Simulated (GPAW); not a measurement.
# Bi2Te2Se quintuple layer monolayer: dipole along the normal against field, fitted and tested on a withheld row

System: Bi2Te2Se quintuple layer monolayer, 2 Te, 2 Bi and 1 Se in the cell. Cell as run: a = 4.335, b = 4.335, c = 21.277 Å, angles 90.0, 90.0, 120.0°, 5 atoms. From the study “Screening of a field by Bi2Te2Se quintuple layer monolayer”.

Method: GPAW, PAW setups; layer in a repeated cell with vacuum, relaxation of atoms and in-plane cell; induced dipole against applied field (GPAW 26.7.0). Settings shared by all rows: cutoff 400 eV. The levels nearest the Fermi level on the mesh lie 0.890 eV apart, so the slab is gapped there: the smearing puts the Fermi level inside the gap, and from either face the ionisation energy is the work function plus 0.52 eV. Both are Kohn-Sham levels on the mesh, and semilocal gaps are too small, so the affinity tends to come out too large and the ionisation energy too small. The layer's cell and atoms come from the relaxation; spin-orbit coupling and temperature are left out.

Computed values, one withheld:

| field (V/Å) | dipole along the normal (e·Å) |
| --- | --- |
| -0.2 | ? |
| -0.1 | -0.0865 |
| -0.05 | -0.0433 |
| 0 | 0.0000 |
| 0.05 | 0.0433 |
| 0.1 | 0.0865 |
| 0.2 | 0.1731 |
| 0.3 | 0.2597 |

**Question.** What dipole along the normal should the row at field = -0.2 V/Å hold? Fit a suitable law to the other rows.

**Law.** In a weak field the induced dipole is proportional to the field, so the points should lie on a straight line whose intercept is the permanent dipole. In symbols, p = c0 + c1 F, with dipole along the normal in e·Å.

**Fit.** Least squares on 7 rows: the means are 0.0714286 for F and 0.0618286 for the value; the sums about the means are Sxx = 0.119286 and Sxy = 0.103246. So c1 = Sxy/Sxx = 0.865533 and c0 = 0.0618286 − c1 × 0.0714286 = 4.7904e-6.

| field (V/Å) | computed | fit | computed − fit |
| --- | --- | --- | --- |
| -0.1 | -0.0865 | -0.08655 | 0.00005 |
| -0.05 | -0.0433 | -0.04327 | -0.00003 |
| 0 | 0.0000 | 0.00000 | 0.00000 |
| 0.05 | 0.0433 | 0.04328 | 0.00002 |
| 0.1 | 0.0865 | 0.08656 | -0.00006 |
| 0.2 | 0.1731 | 0.17311 | -0.00001 |
| 0.3 | 0.2597 | 0.25966 | 0.00004 |

The slope, 0.866 e Å²/V, is the response of the cell; times 14.40 eV Å it is a polarisability volume α of 12.5 Å³. Over the cell's area of 16.27 Å², 4πα/A = 9.62 Å, which in a slab model is d (1 − 1/ε).

**Prediction.** At field = -0.2 V/Å the law predicts -0.17310 e·Å. The computed value is -0.1731 e·Å, within one unit of its last digit of the prediction. The row lies beyond the fitted rows, so this is an extrapolation. The miss is of the size of the rounding of the printed values.

Measured cost of this study's runs, whether or not they are used above (GPAW, whole script, PBE, Bi2Te2Se, 5 atoms, k-mesh 9×9, cutoff 400 eV): 8 runs, 38 s to 2.2 min each, on 1 thread of Intel Xeon at 2.60GHz (Ice Lake), shared host.

[Hosts, paths, dates, database ids (printed as entryN), source tags and the programs' standing remarks are cut or masked in the printed files.]
